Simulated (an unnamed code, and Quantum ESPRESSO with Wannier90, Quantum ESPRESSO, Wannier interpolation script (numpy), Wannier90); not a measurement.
**1T CrSeTe monolayer: Hall conductivities by two programs**

Aim: run one cell of 1T CrSeTe monolayer through two programs and see how far the Hall conductivities agree, and at what cost.

Calculated with the unnamed code, and Quantum ESPRESSO with Wannier90; PBE with U = 1.75 eV on Cr, plane waves, spinors with spin–orbit coupling; Wannier interpolation.

### Step 1. The structure

The cell holds 3 atoms: 1 Cr, 1 Se and 1 Te. Its edges and angles: a = 3.677 Å, b = 3.677 Å, c = 16.080 Å, α = 90.0°, β = 90.0°, γ = 120.0°. own sheet built from covalent radii, 13 A of vacuum; start for a relaxation. Vacuum lies along c.

 

### Step 2. Coarse relaxation

The built sheet is only a guess, so atoms and in-plane cell are relaxed first, cheaply: no spin–orbit coupling and a coarse mesh. The height of the cell is held.

input.yaml reads:

```yaml
crystal:
  lattice:
    - [3.67696, 0.0, 0.0]
    - [-1.83848, 3.184341, 0.0]
    - [0.0, 0.0, 16.08]
  atoms:
    - { symbol: Cr, position: [0.0, 0.0, 0.50622993], spin: 3.0 }
    - { symbol: Se, position: [0.33333333, 0.66666667, 0.59275502] }
    - { symbol: Te, position: [0.66666667, 0.33333333, 0.40101504] }
magnetization:
  spin_polarized: true
kpoints:
  mp_grid: { grid: [5, 5, 1] }
scf:
  occupations: { method: fermi_dirac, width: 0.05 }
  max_iter: 100
hamiltonian:
  xc: pbe
  hubbard: { sites: [{ species: Cr, l: d, u_eff: 1.75 }] }
relax:
  adjacent_minimum: "off"
  f_tol: 0.05
  max_steps: 40
  cell: { fix: [c, alpha, beta] }
```

The run is started by

```sh
$ dft run input.yaml --threads 4 --pin off --max-ram 10240MiB --backend cpu --events-out ev --progress --plain --runs-dir out
```

Numbers of over 12 decimals in the logs are rounded to 6 here.

The log of the run:

```text
Cr: projections on atomic orbitals take those of the free atom [Ne] 3s2 3p6 3d5 4s1, of charge +0.00 (hamiltonian.pseudopotentials.projection_atoms); the dataset's partial waves leave at most 7.0e-7 of an orbital's norm unspanned inside its sphere
[...]
F+E_penalty+E_count = -15826.57555431 eV   max|allowed force component| = 4.589e-3 eV/Å   (the final SCF, on the basis selected at the relaxed cell)
  cell:  # Å, volume = 181.8682 Å³
    - [3.613849, 0.0, 0]
    - [-1.806925, 3.129685, 0]
    - [0, 0, 16.08]
  atoms:
    - { symbol: Cr, position: [3.312324382763506e-18, 0, 0.510815] }
    - { symbol: Se, position: [0.333333, 0.666667, 0.594053] }
    - { symbol: Te, position: [0.666667, 0.333333, 0.395132] }
[key lines of the parts left out:]
SCF converged after 8 iterations
Magnetization: 2.6405 μB (24.3202 up, 21.6798 down)
Free energy (F): -15826.575554 eV
Fermi energy:    0.489808 eV
P = ⅓ Tr σ = -0.0162 GPa (-0.162 kbar)
```

The job ended after 12 s (4 threads of Arm Neoverse V1, shared host; peak memory 0.58 GiB).

Step by step:

```
step  energy less that of the first step (eV)  largest force component (eV/Å)  pressure (GPa)  volume (Å³)
   1                                   0.0000                          1.0114           -0.08       188.28
   2                                  -0.0621                          0.2685           -0.60       183.11
   3                                  -0.0716                          0.1649            0.16       181.46
   4                                  -0.0735                          0.0046           -0.02       181.87
  5*                                  -0.0731                          0.0046           -0.02       181.87
```

Relaxation steps marked * repeat the geometry before them on a plane-wave basis chosen anew for their cell, so energy and pressure can jump there.

The run keeps the 6 symmetry operations that it works with, so distortions that break them were not tested.

```
cell as run  before  after  change
      a (Å)   3.677  3.614  -1.7 %
      b (Å)   3.677  3.614  -1.7 %
```

The atoms that moved most (Å, along periodic axes as changes of fractional coordinates times the final cell, across vacuum about the mean position):

```
atom     dx     dy      dz  length
 Te3  0.000  0.000  -0.095   0.095
 Cr1  0.000  0.000   0.074   0.074
 Se2  0.000  0.000   0.021   0.021
```

The relaxed structure:

```cif
data_structure
_symmetry_space_group_name_H-M 'P 1'
_symmetry_Int_Tables_number 1
_cell_length_a 3.6138
_cell_length_b 3.6138
_cell_length_c 16.0800
_cell_angle_alpha 90.000
_cell_angle_beta 90.000
_cell_angle_gamma 120.000
_cell_volume 181.87
loop_
_atom_site_label
_atom_site_type_symbol
_atom_site_fract_x
_atom_site_fract_y
_atom_site_fract_z
_atom_site_occupancy
Cr1 Cr 0.00000 0.00000 0.51081 1
Se2 Se 0.33333 0.66667 0.59405 1
Te3 Te 0.66667 0.33333 0.39513 1
```

### Step 3. Relaxation

A finer mesh and a tighter force limit finish the relaxation; a new start also renews the basis for the changed cell.

input.yaml, the sections that differ from step 2:

```yaml
crystal:
  lattice:
    - [3.6138493811, 0.0, 0.0]
    - [-1.8069246906, 3.1296853695, 0.0]
    - [0.0, 0.0, 16.08]
  atoms:
    - { symbol: Cr, position: [0.0, 0.0, 0.5108146487], spin: 3.0 }
    - { symbol: Se, position: [0.3333333333, 0.6666666667, 0.5940530353] }
    - { symbol: Te, position: [0.6666666667, 0.3333333333, 0.395132306] }
kpoints:
  mp_grid: { grid: [8, 8, 1] }
relax:
  adjacent_minimum: "off"
  f_tol: 0.01
  max_steps: 60
  cell: { fix: [c, alpha, beta] }
# magnetization, scf, hamiltonian: as in step 2
```

The log of the run:

```text
[...]
Crystal: 3 atoms, lattice volume = 181.868 Å³
Basis set: ecut = 420 eV, 3509 PW (Γ), exchange–correlation on 50×50×216 points (8 copies of the dense FFT grid, shifted against one another)
Bands: 30, of which v1, the nominal top of the filled ones, is band 23 counted from 1 (22 counted from 0)
Symmetry: 6 space group operations
[...]
Occupation matrices written to <dir>
--- Relaxed structure (4 steps of the walk, 4 accepted, 1 SCFs on fresh bases) ---
[...]
cell:  # Å, volume = 176.2442 Å³
    - [3.557534, 2.8417711531025688e-11, 0]
    - [-1.778767, 3.080915, 0]
    - [0, 0, 16.08]
  atoms:
    - { symbol: Cr, position: [0, 0, 0.511481] }
    - { symbol: Se, position: [0.333333, 0.666667, 0.597637] }
    - { symbol: Te, position: [0.666667, 0.333333, 0.390882] }
[key lines of the parts left out:]
SCF converged after 9 iterations
Magnetization: 2.7956 μB (24.3978 up, 21.6022 down)
Free energy (F): -15826.564917 eV
Fermi energy:    0.767968 eV
P = ⅓ Tr σ = -0.0001 GPa (-0.001 kbar)
```

It took 19 s on 4 threads; peak memory 0.61 GiB.

Step by step:

```
step  energy less that of the first step (eV)  largest force component (eV/Å)  pressure (GPa)  volume (Å³)
   1                                   0.0000                          0.1583            0.02       181.87
   2                                  -0.0129                          0.0512           -0.14       177.95
   3                                  -0.0140                          0.0377           -0.02       176.11
   4                                  -0.0141                          0.0021            0.00       176.24
  5*                                  -0.0137                          0.0022            0.00       176.24
```

Relaxation steps marked * repeat the geometry before them on a plane-wave basis chosen anew for their cell, so energy and pressure can jump there.

Forces are held to the 6 operations that the run works with; a distortion that breaks them can't arise in this run.

```
cell as run  before  after  change
      a (Å)   3.614  3.558  -1.6 %
      b (Å)   3.614  3.558  -1.6 %
```

The atoms that moved most (Å, along periodic axes as changes of fractional coordinates times the final cell, across vacuum about the mean position):

```
atom     dx     dy      dz  length
 Te3  0.000  0.000  -0.068   0.068
 Se2  0.000  0.000   0.058   0.058
 Cr1  0.000  0.000   0.011   0.011
```

Final coordinates:

```cif
data_structure
_symmetry_space_group_name_H-M 'P 1'
_symmetry_Int_Tables_number 1
_cell_length_a 3.5575
_cell_length_b 3.5575
_cell_length_c 16.0800
_cell_angle_alpha 90.000
_cell_angle_beta 90.000
_cell_angle_gamma 120.000
_cell_volume 176.24
loop_
_atom_site_label
_atom_site_type_symbol
_atom_site_fract_x
_atom_site_fract_y
_atom_site_fract_z
_atom_site_occupancy
Cr1 Cr 0.00000 0.00000 0.51148 1
Se2 Se 0.33333 0.66667 0.59764 1
Te3 Te 0.66667 0.33333 0.39088 1
```

The net moment goes from 2.64 to 2.80 μB between the two meshes, so the state isn't converged in the mesh.

The relaxations use PAW potentials, the runs below norm-conserving ones.

### Step 4. SCF on spinors, the unnamed code

Anomalous and spin Hall currents need spin–orbit coupling here, so the states are spinors from the start. The run fixes the density and the energy scale for the windows of the Wannier step. With the coupling on, the direction of the moments lowers the symmetry and decides which components may be finite. A path through the zone is solved too, as a test for the model.

Starting order: parallel moments, majority spin along (0.00, 0.00, 1.00).

input.yaml reads:

```yaml
crystal:
  lattice:
    - [3.5575337793, 0.0, 0.0]
    - [-1.7787668897, 3.0809146277, 0.0]
    - [0.0, 0.0, 16.08]
  atoms:
    - { symbol: Cr, position: [0.0, 0.0, 0.5114805581], spin: 3.0, spin_axis: [0.0, 0.0, 1.0] }
    - { symbol: Se, position: [0.3333333333, 0.6666666667, 0.5976370921] }
    - { symbol: Te, position: [0.6666666667, 0.3333333333, 0.3908823398] }
kpoints:
  mp_grid: { grid: [7, 7, 1] }
  band_path:
    path:
      - [0.0, 0.0, 0.0]
      - [0.5, 0.0, 0.0]
      - [0.3333333333, 0.3333333333, 0.0]
      - [0.0, 0.0, 0.0]
    npoints: 15
scf:
  occupations: { method: fermi_dirac, width: 0.05 }
  n_extra_bands: 12
  max_iter: 120
hamiltonian:
  xc: pbe
  pseudopotentials: { kind: nc_fr }
  hubbard: { sites: [{ species: Cr, l: d, u_eff: 1.75 }] }
magnetization:
  noncollinear: true
  spin_orbit: true
basis:
  ecutwfc: 1020.0
output:
  write_bands: true
  eigenvalues: true
checkpoint:
  write: ck
```

The log of the run:

```text
Warning: basis.ecutwfc = 1020 eV is below the records' recommended 1278.935154 eV, and the density's cutoff is lower with it unless basis.ecutrho_ratio is high enough to keep the records' density cutoff: compare with a run at a higher cutoff
[...]
Crystal: 3 atoms, lattice volume = 176.244 Å³
Basis set: ecut = 1020 eV, 13115 PW (Γ)
[...]
k-point 0: bands = [... 42 lower, 0.3014, 2.1586, 2.1961, 2.6844, 2.7815, 3.5775, 3.5803, 3.6061, ... 8 higher]
  k-point 1: bands = [... 42 lower, 0.2344, 0.7768, 1.3778, 1.9170, 2.1821, 2.6730, 3.5332, 3.5877, ... 8 higher]
  k-point 2: bands = [... 42 lower, -0.2846, -0.1085, 0.2929, 1.1157, 1.4345, 2.2451, 3.1794, 3.2442, ... 8 higher]
  k-point 11: bands = [... 42 lower, -0.9284, -0.5978, -0.4299, -0.1674, 0.1555, 1.8984, 2.7360, 3.5126, ... 8 higher]
Occupation matrices written to <dir>
[key lines of the parts left out:]
SCF converged after 15 iterations
Magnetization: |M| = 2.8350 μB,  M = (+0.0000, -0.0000, +2.8350) μB
Free energy (F): -8569.770239 eV
Fermi energy:    0.794775 eV
```

Wall time 2.1 min (4 threads); peak memory 4 GiB; 8 min of CPU time.

Numbers from this step:

| Property | Result |
| --- | --- |
| Fermi energy | 0.7948 eV |
| magnetization | 2.835 μB |

The run ends ferromagnetic, in the typed pattern.

The cutoff lies under the one recommended for these potentials, to save time; total energies need not be converged at it.

### Step 5. Topological invariants

The run restarts from the converged density, follows the filled states over planes of the zone, and reads parities where the symmetry of the state allows it.

input.yaml, the sections that differ from step 4:

```yaml
kpoints:
  mp_grid: { grid: [7, 7, 1] }
checkpoint:
  read: ck
output:
  topological_invariants: true
# crystal, scf, hamiltonian, magnetization, basis: as in step 4
```

The log of the run:

```text
[...]
Crystal: 3 atoms, lattice volume = 176.244 Å³
Basis set: ecut = 1020 eV, 13115 PW (Γ)
Bands: 58, of which v1, the nominal top of the filled ones, is band 46 counted from 1 (45 counted from 0)
Symmetry: 3 space group operations + 3 with time reversal
[...]
k-points: 12 of 49 (time reversal used)
[...]
smallest direct gap kept (no minimum is searched for): 0.0010 eV, known to 2.1e-3 eV, at k = (0.0462, 0.9538, 0.0000) in reciprocal vectors
  plane       C
  k3 = 0      –   in a cell that reaches it, or an image of one, bands 46 and 47 are not found separated: smallest gap kept 0.0010 eV, known to 2.1e-3 eV, at k = (0.0462, 0.9538, 0.0000) in reciprocal vectors
[key lines of the parts left out:]
Converged-ψ floor refinement (derivative, response, wavefunction or occupation consumer): ⟨swp⟩=9.4  Hψ=3401  notcnv=0
SCF converged after 3 iterations
Magnetization: |M| = 2.8350 μB,  M = (+0.0000, -0.0000, +2.8350) μB
Free energy (F): -8569.770239 eV
Fermi energy:    0.794773 eV
```

Run time: 3.9 min. Hardware: 4 threads; peak memory 5.6 GiB; 14 min of CPU time.

Planes of the zone:

```
normal   place                         result
    b3  centre  bands touch or are unresolved
```

The lowest 46 bands and the next ones touch, or come too close for this mesh to tell, so no index of the whole zone is read.

### Step 6. Overlaps and projections

The dense sums are done on a tight-binding model made from this coarse mesh. The frozen window covers the Fermi energy, where the model has to be best; the outer window reaches high to give the trial orbitals states to project on.

Trial orbitals: Cr 4s, Cr 3d, Se 4s, Se 4p, Te 5s and Te 5p (28 spinor functions). The windows are counted from the Fermi energy of the run before: outer to 11.2 eV above it, frozen to 3.0 eV.

input.yaml, the sections that differ from step 5:

```yaml
checkpoint:
  read: ck
  post_process_only: true
output:
  wannier:
    kmesh: [5, 5, 1]
    projections:
      - { species: Cr, l: s, shell: 4 }
      - { species: Cr, l: d, shell: 3 }
      - { species: Se, l: s, shell: 4 }
      - { species: Se, l: p, shell: 4 }
      - { species: Te, l: s, shell: 5 }
      - { species: Te, l: p, shell: 5 }
    seedname: w
    disentanglement:
      window: [-12.46, 12.04]
      frozen_window: [-12.46, 3.79]
      conv_tol: 1.0e-07
      mix: 1.0
    minimise: true
    conv_tol: 1.0e-05
    max_iter: 1500
    write_tb: true
    ahc: { kmesh: [15, 15, 1], sigma_tolerance_s_per_cm: 25.0 }
# crystal, kpoints, scf, hamiltonian, magnetization, basis: as in step 5
```

The log of the run:

```text
[...]
davidson cushion auto → off  (block headroom 12 ≥ Hubbard manifold empty extent 5; pin scf.eigensolver.cushion to override)
Crystal: 3 atoms, lattice volume = 176.244 Å³
Basis set: ecut = 1020 eV, 13115 PW (Γ)
Bands: 58, of which v1, the nominal top of the filled ones, is band 46 counted from 1 (45 counted from 0)
Symmetry: 3 space group operations + 3 with time reversal
[...]
WARN: <dir> 70 periodic images of 64 elements of H(R) lie 4.88e-4 to 1.95e-3 Å beyond their element's nearest image, near the 9.77e-4 Å window within which an element is shared among its images; whether they share it moves the interpolated H(k) by 6.6e-3 eV (Frobenius norm, root mean square over the Brillouin zone); at the model's own mesh points H(k) does not change
[key lines of the parts left out:]
Magnetization: |M| = 2.8350 μB,  M = (+0.0000, -0.0000, +2.8350) μB
Free energy (F): -8569.770239 eV
Fermi energy:    0.794775 eV
```

Run time: 1.8 min. Hardware: 4 threads; peak memory 2.6 GiB.

This step gave:

```
gauge-invariant spread                         : 34.00 Å²
total spread                                   : 41.81 Å²
line searches of the spread                    : 52
subspace iterations                            : 774
mean miss of frozen states between mesh points : 0.004929 eV
```

The run warns that some states missed the solver's threshold; the test on the path below shows whether that reached the model.

(Continued in part 2 of 3.)

[Logs and program files are shortened in this print: banners, set-up blocks, solver, clock and traceback lines can be left out without a mark of their own.]

[Logs are printed without paths, hosts, clocks, repeated set-up lines and the standing remarks that a program may print on its own settings, such as how far it seeks lower states.]

[Hosts, paths, dates, database ids (printed as entryN), source tags and the programs' standing remarks are cut or masked in the printed files.]

[Where a cell is said to come from a database of computed structures, the database is the Materials Project.]

[Lattice constants of own cells that a recipe calls measured were typed without a cited source.]

[This study's Quantum ESPRESSO runs used version 7.5.]
